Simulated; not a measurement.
# A GaN/AlN heterostructure: alignment and tunnelling, part 2 of 3

Aim: the band alignment of GaN/AlN and what a thin layer of the second crystal passes. The lead is GaN zinc blende(001) and the layer set into it AlN zinc blende(001), on a common net of side 3.217 Å (+0.0 % and +3.4 % against typed lattice constants near PBE's). Layer spacings come from each crystal relaxed along the normal on that net, and the joins take bond lengths estimated from both crystals. The first steps treat the bulk crystals alone. A measured valence offset exists (0.60 eV, GaN higher) and is compared at the end.

PBE DFT, plane waves, PAW files (the session's first sound run).

So far, slowest decay in the lead, at its filling level (Å⁻¹): step 6 (T(E) of the stack, stack GaN 16 / AlN 2, barrier thickness …) 0.120.

### 8. Transmission through the layer, stack GaN 16 / AlN 8, barrier thickness 8.52 Å

System of this step: GaN (16) / AlN (8). The cell holds 24 atoms: 8 Ga, 12 N and 4 Al. Its edges and angles: a = 3.217 Å, b = 3.217 Å, c = 26.660 Å, α = 90.0°, β = 90.0°, γ = 90.0°. Regions: 0: GaN, 16 atoms (8 Ga and 8 N); 1: AlN, 8 atoms (4 Al and 4 N). The structure's axis is c.

input.yaml

```yaml
crystal:
  lattice:
    - [3.217, 0.0, 0.0]
    - [0.0, 3.217, 0.0]
    - [0.0, 0.0, 26.6601131803]
  atoms:
    - { symbol: Ga, position: [0.0, 0.0, 0.0] }
    - { symbol: "N", position: [0.5, 0.0, 0.0426422519] }
    - { symbol: Ga, position: [0.5, 0.5, 0.0852845039] }
    - { symbol: "N", position: [0.0, 0.5, 0.1279267558] }
    - { symbol: Ga, position: [0.0, 0.0, 0.1705690078] }
    - { symbol: "N", position: [0.5, 0.0, 0.2132112597] }
    - { symbol: Ga, position: [0.5, 0.5, 0.2558535117] }
    - { symbol: "N", position: [0.0, 0.5, 0.2984957636] }
    - { symbol: Ga, position: [0.0, 0.0, 0.3411380156] }
    - { symbol: "N", position: [0.5, 0.0, 0.3837802675] }
    - { symbol: Ga, position: [0.5, 0.5, 0.4264225195] }
    - { symbol: "N", position: [0.0, 0.5, 0.4690647714] }
    - { symbol: Ga, position: [0.0, 0.0, 0.5117070233] }
    - { symbol: "N", position: [0.5, 0.0, 0.5543492753] }
    - { symbol: Ga, position: [0.5, 0.5, 0.5969915272] }
    - { symbol: "N", position: [0.0, 0.5, 0.6396337792] }
    - { symbol: Al, position: [0.0, 0.0, 0.6804948107] }
    - { symbol: "N", position: [0.5, 0.0, 0.7202060883] }
    - { symbol: Al, position: [0.5, 0.5, 0.7599173659] }
    - { symbol: "N", position: [0.0, 0.5, 0.7996286435] }
    - { symbol: Al, position: [0.0, 0.0, 0.8393399211] }
    - { symbol: "N", position: [0.5, 0.0, 0.8790511986] }
    - { symbol: Al, position: [0.5, 0.5, 0.9187624762] }
    - { symbol: "N", position: [0.0, 0.5, 0.9584737538] }
kpoints:
  mp_grid: { grid: [8, 8, 1] }
scf:
  occupations: { method: fixed }
  max_iter: 120
hamiltonian:
  xc: pbe
output:
  eigenvalues: true
  transmission:
    leads: [[7, 9]]
    kpoints: [[0.0, 0.0]]
    e_range: [-1.5, 3.5]
    de: 0.06
  write_potential: true
  write_density: true
  volumetric_format: npy
```

On the command line:

```bash
dft run input.yaml --threads 4 --pin off --max-ram 16384MiB --backend cpu --events-out ev --progress --plain --runs-dir out
```

It took 30 s on 4 threads of Arm Neoverse V1, shared host; peak memory 1.2 GiB.

One spin. Transmission, mean over the listed wavevectors against energy, zero at the highest filled level on the SCF mesh:

| energy (eV) | transmission, mean over the listed wavevectors |
| --- | --- |
| -1.50 | 2.35 |
| -1.38 | 2.45 |
| -1.26 | 2.66 |
| -1.08 | 1.52 |
| -0.96 | 0.806 |
| -0.84 | 0.518 |
| -0.72 | 0.387 |
| -0.54 | 0.285 |
| -0.42 | 0.241 |
| -0.30 | 0.204 |
| -0.18 | 0.166 |
| 0.00 | 0.0779 |
| 0.12 | 0 |
| 0.24 | 0 |
| 0.36 | 0 |
| 0.54 | 0 |
| 0.66 | 0 |
| 0.78 | 0 |
| 0.90 | 0 |
| 1.08 | 0 |
| 1.20 | 0 |
| 1.32 | 0 |
| 1.44 | 0 |
| 1.62 | 3.8e-4 |
| 1.74 | 0.0323 |
| 1.86 | 0.0608 |
| 1.98 | 0.0881 |
| 2.16 | 0.130 |
| 2.28 | 0.161 |
| 2.40 | 0.196 |
| 2.52 | 0.235 |
| 2.70 | 0.313 |
| 2.82 | 0.342 |
| 2.94 | 0.410 |
| 3.06 | 0.479 |
| 3.24 | 0.591 |
| 3.36 | 0.663 |
| 3.48 | 1.60 |

At the listed wavevectors the lead's channels close after +0.06 eV and open again at +1.62 eV (grid energies). At +1.82 eV, 0.2 eV over the upper of these grid energies, the mean transmission is 0.051, and at -0.14 eV it is 0.15. In the worse lead the potential repeats within 1.6 meV, which the program lets pass.

### 9. T(E) of the stack, stack GaN 16 / AlN 10, barrier thickness 10.64 Å

System of this step: GaN (16) / AlN (10). The cell holds 26 atoms: 8 Ga, 13 N and 5 Al. Cell: a = 3.217 Å, b = 3.217 Å, c = 28.867 Å, α = 86.8°, β = 86.8°, γ = 90.0°. Regions: 0: GaN, 16 atoms (8 Ga and 8 N); 1: AlN, 10 atoms (5 Al and 5 N). The structure's axis is c.

input.yaml

```yaml
crystal:
  lattice:
    - [3.217, 0.0, 0.0]
    - [0.0, 3.217, 0.0]
    - [1.6085, 1.6085, 28.7775274909]
  atoms:
    - { symbol: Ga, position: [0.0, 0.0, 0.0] }
    - { symbol: "N", position: [0.4802476557, -0.0197523443, 0.0395046886] }
    - { symbol: Ga, position: [0.4604953114, 0.4604953114, 0.0790093773] }
    - { symbol: "N", position: [-0.0592570329, 0.4407429671, 0.1185140659] }
    - { symbol: Ga, position: [-0.0790093773, -0.0790093773, 0.1580187545] }
    - { symbol: "N", position: [0.4012382784, -0.0987617216, 0.1975234432] }
    - { symbol: Ga, position: [0.3814859341, 0.3814859341, 0.2370281318] }
    - { symbol: "N", position: [-0.1382664102, 0.3617335898, 0.2765328204] }
    - { symbol: Ga, position: [-0.1580187545, -0.1580187545, 0.3160375091] }
    - { symbol: "N", position: [0.3222289012, -0.1777710988, 0.3555421977] }
    - { symbol: Ga, position: [0.3024765568, 0.3024765568, 0.3950468863] }
    - { symbol: "N", position: [-0.2172757875, 0.2827242125, 0.434551575] }
    - { symbol: Ga, position: [-0.2370281318, -0.2370281318, 0.4740562636] }
    - { symbol: "N", position: [0.2432195239, -0.2567804761, 0.5135609522] }
    - { symbol: Ga, position: [0.2234671796, 0.2234671796, 0.5530656408] }
    - { symbol: "N", position: [-0.2962851647, 0.2037148353, 0.5925703295] }
    - { symbol: Al, position: [-0.3152124288, -0.3152124288, 0.6304248576] }
    - { symbol: "N", position: [0.1663928853, -0.3336071147, 0.6672142293] }
    - { symbol: Al, position: [0.1479981995, 0.1479981995, 0.704003601] }
    - { symbol: "N", position: [-0.3703964863, 0.1296035137, 0.7407929727] }
    - { symbol: Al, position: [-0.3887911722, -0.3887911722, 0.7775823444] }
    - { symbol: "N", position: [0.092814142, -0.407185858, 0.8143717161] }
    - { symbol: Al, position: [0.0744194561, 0.0744194561, 0.8511610878] }
    - { symbol: "N", position: [-0.4439752297, 0.0560247703, 0.8879504595] }
    - { symbol: Al, position: [-0.4623699156, -0.4623699156, 0.9247398312] }
    - { symbol: "N", position: [0.0192353986, -0.4807646014, 0.9615292029] }
kpoints:
  mp_grid: { grid: [8, 8, 1] }
scf:
  occupations: { method: fixed }
  max_iter: 120
hamiltonian:
  xc: pbe
output:
  eigenvalues: true
  dos: { projected: true, e_range: [-5, 7], de: 0.05 }
  transmission:
    leads: [[7, 9]]
    kpoints: [[0.0, 0.0]]
    e_range: [-1.5, 3.5]
    de: 0.06
  write_potential: true
  write_density: true
  volumetric_format: npy
checkpoint:
  write: b10.run
  compress: false
  write_wavefunctions: false
```

It took 51 s on 4 threads; peak memory 1.5 GiB.

One spin. Table of transmission, mean over the listed wavevectors by energy, zero at the highest filled level on the SCF mesh:

| energy (eV) | transmission, mean over the listed wavevectors |
| --- | --- |
| -1.50 | 2.56 |
| -1.32 | 2.21 |
| -1.14 | 2.67 |
| -0.96 | 0.787 |
| -0.84 | 0.409 |
| -0.66 | 0.237 |
| -0.48 | 0.158 |
| -0.30 | 0.109 |
| -0.12 | 0.0681 |
| 0.00 | 0.0341 |
| 0.06 | 0.00974 |
| 0.24 | 0 |
| 0.36 | 0 |
| 0.54 | 0 |
| 0.72 | 0 |
| 0.90 | 0 |
| 1.08 | 0 |
| 1.26 | 0 |
| 1.44 | 0 |
| 1.62 | 7.0e-5 |
| 1.74 | 0.0114 |
| 1.92 | 0.0280 |
| 2.10 | 0.0468 |
| 2.28 | 0.0702 |
| 2.46 | 0.0999 |
| 2.64 | 0.0498 |
| 2.82 | 0.258 |
| 2.94 | 0.323 |
| 3.12 | 0.469 |
| 3.30 | 0.782 |
| 3.48 | 1.10 |

At the listed wavevectors the lead's channels close after +0.06 eV and open again at +1.62 eV (grid energies). At +1.82 eV, 0.2 eV over the upper of these grid energies, the mean transmission is 0.019, and at -0.14 eV it is 0.073. In the worse lead the potential repeats within 1.5 meV, which the program lets pass.

### 10. The series together

Times are for 4 threads of Arm Neoverse V1, shared host. The runs compared:

| no. | barrier thickness (Å) | potential step in the lower lead (meV) | time | memory (GiB) |
| --- | --- | --- | --- | --- |
| 1 | 2.17 | 1.4 | 23 s | 1.0 |
| 2 | 6.4 | 1.5 | 36 s | 1.2 |
| 3 | 8.52 | 1.6 | 30 s | 1.2 |
| 4 | 10.64 | 1.5 | 51 s | 1.5 |

The runs together. Transmission, mean over the listed wavevectors against energy, zero at the highest filled level on the SCF mesh:

| energy (eV) | 2.17 | 6.4 | 8.52 | 10.64 |
| --- | --- | --- | --- | --- |
| -1.5000 | 2.29 | 2.68 | 2.35 | 2.56 |
| -1.2600 | 2.23 | 2.08 | 2.66 | 2.25 |
| -1.1400 | 2.19 | 1.54 | 2.07 | 2.67 |
| -1.0200 | 2.16 | 1.11 | 1.09 | 1.33 |
| -0.7800 | 2.06 | 0.664 | 0.441 | 0.331 |
| -0.4800 | 1.87 | 0.450 | 0.262 | 0.158 |
| -0.2400 | 1.58 | 0.349 | 0.185 | 0.0954 |
| 0.0000 | 0.827 | 0.169 | 0.0779 | 0.0341 |
| 0.2400 | 0 | 0 | 0 | 0 |
| 0.4800 | 0 | 0 | 0 | 0 |
| 0.7200 | 0 | 0 | 0 | 0 |
| 1.0200 | 0 | 0 | 0 | 0 |
| 1.2600 | 0 | 0 | 0 | 0 |
| 1.5000 | 0 | 0 | 0 | 0 |
| 1.7400 | 0.633 | 0.0836 | 0.0323 | 0.0114 |
| 1.9800 | 0.797 | 0.198 | 0.0881 | 0.0339 |
| 2.2200 | 0.849 | 0.285 | 0.146 | 0.0617 |
| 2.5200 | 0.880 | 0.380 | 0.235 | 0.110 |
| 2.7600 | 0.892 | 0.432 | 0.0280 | 0.238 |
| 2.8800 | 0.894 | 0.220 | 0.377 | 0.287 |
| 3.0000 | 0.891 | 0.641 | 0.444 | 0.365 |
| 3.2400 | 0.717 | 0.683 | 0.591 | 0.611 |
| 3.3600 | 0.980 | 0.726 | 0.663 | 0.618 |

### 11. Band offsets

This step: Band offsets by the line-up of averaged potentials, PBE DFT, plane waves, PAW files.

The middles of both crystals in the thickest stack are taken as bulk-like. The averaged potential there ties each bulk run's band edges to one scale.

align.yaml

```yaml
offset:
  left: { bulk: { run: GaN.run }, window: [6.229, 10.776], period: 2.2737 }
  right: { bulk: { run: AlN.run }, window: [21.158, 24.703], period: 2.1174 }
  interface: { run: b10.run, axis: 3 }
```

On the command line:

```bash
dft align-bands align.yaml -- --threads 4 --pin off
```

Wall time 0.09 s (4 threads).

This step gave:

```
valence-band offset                            : -0.7225 eV
conduction-band offset                         : 0.7032 eV
line-up of the mean potentials                 : -0.06234 eV
climb of the potential across the left window  : 0.002171 eV
climb of the potential across the right window : 0.002116 eV
```

The valence offset is -0.72 eV. Inside the windows the averaged potential varies by 0.0022 eV at most, within the program's limit of 0.03 eV. By hand: the valence edge lies +4.103 eV from the mean potential in the first crystal and +3.443 eV in the second, and the means differ by -0.062 eV across the join, so the offset is (+3.443) − (+4.103) + (-0.062) = -0.723 eV.

### 12. The alignment as a diagram

This step: Band alignment, PBE DFT, plane waves, PAW files.

No new run: the edges on one scale.

Band alignment, in eV, zero at the valence edge of the left side:

|  | conduction bottom | valence top |
| --- | --- | --- |
| GaN (PBE) | 1.54 | 0.00 |
| AlN (PBE) | 2.24 | -0.72 |

### 13. Relaxing the interfaces

This step: PBE DFT, plane waves, PAW files.

The stack is relaxed at a fixed cell, since the spacings at the joins were only estimated. The total length stays as laid. The atoms in the middle of the lead are held.

input.yaml: that of step 9 with these lines changed.

```diff
@@ -40,15 +40,7 @@
 output:
-  eigenvalues: true
-  dos: { projected: true, e_range: [-5, 7], de: 0.05 }
-  transmission:
-    leads: [[7, 9]]
-    kpoints: [[0.0, 0.0]]
-    e_range: [-1.5, 3.5]
-    de: 0.06
-  write_potential: true
-  write_density: true
-  volumetric_format: npy
-checkpoint:
-  write: b10.run
-  compress: false
-  write_wavefunctions: false
+  eigenvalues: false
+  forces: true
+relax:
+  f_tol: 0.03
+  max_steps: 40
+  constraints: [{ sites: [2, 3, 4, 5, 6, 7, 8, 9, 10, 11, 12, 13] }]
```

On the command line:

```bash
dft run input.yaml --threads 4 --pin off --max-ram 16384MiB --backend cpu --events-out ev --progress --plain --runs-dir out
```

The job ended after 87 s (4 threads; peak memory 1.5 GiB; 5.7 min of CPU time).

Relaxation path:

| step | energy less that of the first step (eV) | largest force component (eV/Å) |
| --- | --- | --- |
| 1 | 0.0000 | 0.6010 |
| 2 | -0.0187 | 0.2735 |
| 3 | -0.0228 | 0.0044 |
| 4 | -0.0228 | 0.0046 |

The atoms that moved most (Å):

| atom | dx | dy | dz | length |
| --- | --- | --- | --- | --- |
| N26 | 0.000 | 0.000 | -0.044 | 0.044 |
| N18 | 0.000 | 0.000 | -0.031 | 0.031 |
| Al25 | 0.000 | 0.000 | -0.031 | 0.031 |
| Al19 | 0.000 | 0.000 | -0.031 | 0.031 |
| N20 | 0.000 | 0.000 | -0.031 | 0.031 |
| Al21 | 0.000 | 0.000 | -0.030 | 0.030 |
| N22 | 0.000 | 0.000 | -0.030 | 0.030 |
| Al23 | 0.000 | 0.000 | -0.030 | 0.030 |

Final coordinates:

```xyz
26
Lattice="3.2170 0.0000 0.0000 0.0000 3.2170 0.0000 1.6085 1.6085 28.7775" Properties=species:S:1:pos:R:3 pbc="T T T"
Ga    0.0000    0.0000   -0.0027
N     1.6085    0.0000    1.1368
Ga    1.6085    1.6085    2.2737
N     0.0000    1.6085    3.4105
Ga    0.0000    0.0000    4.5474
N     1.6085    0.0000    5.6842
Ga    1.6085    1.6085    6.8211
N     0.0000    1.6085    7.9579
Ga    0.0000    0.0000    9.0948
N     1.6085    0.0000   10.2316
Ga    1.6085    1.6085   11.3685
N     0.0000    1.6085   12.5053
Ga    0.0000    0.0000   13.6422
N     1.6085    0.0000   14.7790
Ga    1.6085    1.6085   15.9184
N     0.0000    1.6085   17.0671
Al    0.0000    0.0000   18.1130
N     1.6085    0.0000   19.1696
Al    1.6085    1.6085   20.2287
N     0.0000    1.6085   21.2877
Al    0.0000    0.0000   22.3466
N     1.6085    0.0000   23.4056
Al    1.6085    1.6085   24.4646
N     0.0000    1.6085   25.5238
Al    0.0000    0.0000   26.5807
N     1.6085    0.0000   27.6264
```

This step gave:

```yaml
free_energy: -37964.1472 eV
fermi_energy: 8.392 eV
```

The largest force component on a free atom ends at 0.0046 eV/Å.

### 14. T(E) with relaxed joins, stack GaN 16 / AlN 10, barrier thickness 10.64 Å

This step: PBE DFT, plane waves, PAW files; ballistic transmission by layer matching, the first crystal as both leads.

T(E) again on the relaxed positions.

input.yaml

```yaml
crystal:
  lattice:
    - [3.217, 0.0, 0.0]
    - [0.0, 3.217, 0.0]
    - [1.6085, 1.6085, 28.7775274909]
  atoms:
    - { symbol: Ga, position: [4.54605e-05, 4.48789e-05, -9.4667e-05] }
    - { symbol: "N", position: [0.4802468266, -0.0197518898, 0.0395029292] }
    - { symbol: Ga, position: [0.4604953114, 0.4604953114, 0.0790093773] }
    - { symbol: "N", position: [-0.0592570329, 0.4407429671, 0.1185140659] }
    - { symbol: Ga, position: [-0.0790093772, -0.0790093772, 0.1580187545] }
    - { symbol: "N", position: [0.4012382784, -0.0987617216, 0.1975234432] }
    - { symbol: Ga, position: [0.3814859341, 0.3814859341, 0.2370281318] }
    - { symbol: "N", position: [-0.1382664102, 0.3617335898, 0.2765328204] }
    - { symbol: Ga, position: [-0.1580187545, -0.1580187545, 0.3160375091] }
    - { symbol: "N", position: [0.3222289012, -0.1777710989, 0.3555421977] }
    - { symbol: Ga, position: [0.3024765569, 0.3024765569, 0.3950468863] }
    - { symbol: "N", position: [-0.2172757875, 0.2827242125, 0.434551575] }
    - { symbol: Ga, position: [-0.2370281318, -0.2370281318, 0.4740562636] }
    - { symbol: "N", position: [0.2432195239, -0.2567804761, 0.5135609522] }
    - { symbol: Ga, position: [0.2234246529, 0.2234230968, 0.553154378] }
    - { symbol: "N", position: [-0.2965333725, 0.203466917, 0.5930705156] }
    - { symbol: Al, position: [-0.3147061206, -0.3147050548, 0.6294136678] }
    - { symbol: "N", position: [0.166934225, -0.3330653114, 0.666132448] }
    - { symbol: Al, position: [0.1485335853, 0.1485344977, 0.7029323797] }
    - { symbol: "N", position: [-0.3698668447, 0.1301337328, 0.7397328011] }
    - { symbol: Al, position: [-0.3882666158, -0.3882656232, 0.7765311118] }
    - { symbol: "N", position: [0.0933339198, -0.4066653979, 0.8133296241] }
    - { symbol: Al, position: [0.0749334254, 0.0749345242, 0.8501293864] }
    - { symbol: "N", position: [-0.4434695128, 0.0565312414, 0.8869348216] }
    - { symbol: Al, position: [-0.4618343681, -0.461832929, 0.9236627099] }
    - { symbol: "N", position: [0.0199969262, -0.4800022389, 0.959999361] }
kpoints:
  mp_grid: { grid: [8, 8, 1] }
scf:
  occupations: { method: fixed }
  max_iter: 120
hamiltonian:
  xc: pbe
output:
  eigenvalues: true
  transmission:
    leads: [[7, 9]]
    kpoints: [[0.0, 0.0]]
    e_range: [-1.5, 3.5]
    de: 0.06
  write_potential: true
  write_density: true
  volumetric_format: npy
checkpoint:
  write: relaxed.run
  compress: false
  write_wavefunctions: false
```

The job ended after 31 s (4 threads; peak memory 1.3 GiB; 2 min of CPU time).

This step gave:

```
gap on the k-mesh                : 1.899 eV
potential step in the lower lead : 0.4 meV
```

One spin. Table of transmission, mean over the listed wavevectors by energy, zero at the highest filled level on the SCF mesh:

energy (eV), transmission, mean over the listed wavevectors and a bar:
```
   -1.380       2.85 ##############################
   -1.200       2.45 ##########################
   -1.020       2.45 ##########################
   -0.900       2.67 ############################
   -0.780       1.23 #############
   -0.600       0.43 #####
   -0.420       0.26 ###
   -0.180       0.15 ##
    0.000       0.06 #
    0.180       0.00 
    0.420       0.00 
    0.600       0.00 
    0.780       0.00 
    1.020       0.00 
    1.200       0.00 
    1.380       0.00 
    1.620       0.00 
    1.800       0.01 
    1.980       0.02 
    2.220       0.04 
    2.400       0.05 #
    2.580       0.07 #
    2.820       0.05 #
    3.000       0.22 ##
    3.180       0.29 ###
    3.420       0.38 ####
```

At the listed wavevectors the lead's channels close after +0.06 eV and open again at +1.62 eV (grid energies). At +1.82 eV, 0.2 eV over the upper of these grid energies, the mean transmission is 0.013, and at -0.14 eV it is 0.13. In the worse lead the potential repeats within 0.4 meV, which the program lets pass.

[end of part 2 of 3]

[Logs are printed without paths, hosts, clocks, repeated set-up lines and the standing remarks that a program may print on its own settings, such as how far it seeks lower states.]

[Hosts, paths, dates, database ids (printed as entryN), source tags and the programs' standing remarks are cut or masked in the printed files.]
